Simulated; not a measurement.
# Calculated records

```xyz
7
Lattice="4.050 0.000 0.000 0.000 2.864 0.000 0.000 0.000 26.591" Properties=species:S:1:pos:R:3 subject="Work function of Al(110): what the settings cost and change" method="plane-wave DFT, PBE, built-in PAW" program="unnamed code" settings_of_one_run="metal Al, face 110, setting cutoff 200 eV" cost="13 runs, 7.6 min in all on 2 threads of Arm Neoverse N1, shared host (the runs of this entry)" notes="The program’s warnings: cutoff below recommended, model core unresolved on the dense grid and xc potential rough in thin density. Against the finest mesh, 15 points along a, the coarser ones are off by -0.10 (2), +0.16 (3) and -0.00 (7) eV. The ladder’s slabs use the tabulated experimental lattice constant (two decimals; a low-temperature value for the alkali metals)." work_function_cutoff_420_ev="4.037 eV" work_function_cutoff_600_ev="4.038 eV" work_function_mesh_2x2="3.931 eV" work_function_mesh_3x5="4.196 eV"
Al    0.000    0.000    9.000
Al    2.025    1.432   10.432
Al    0.000    0.000   11.864
Al    2.025    1.432   13.296
Al    0.000    0.000   14.728
Al    2.025    1.432   16.159
Al    0.000    0.000   17.591
```

[Logs are printed without paths, hosts, clocks, repeated set-up lines and the standing remarks that a program may print on its own settings, such as how far it seeks lower states.]

[Hosts, paths, dates, database ids (printed as entryN), source tags and the programs' standing remarks are cut or masked in the printed files.]

[Maps of the electrostatic potential energy from the program leave out the sawtooth potential of an applied field or a dipole correction, so their vacuum need not be flat; planar profiles and work functions include it.]
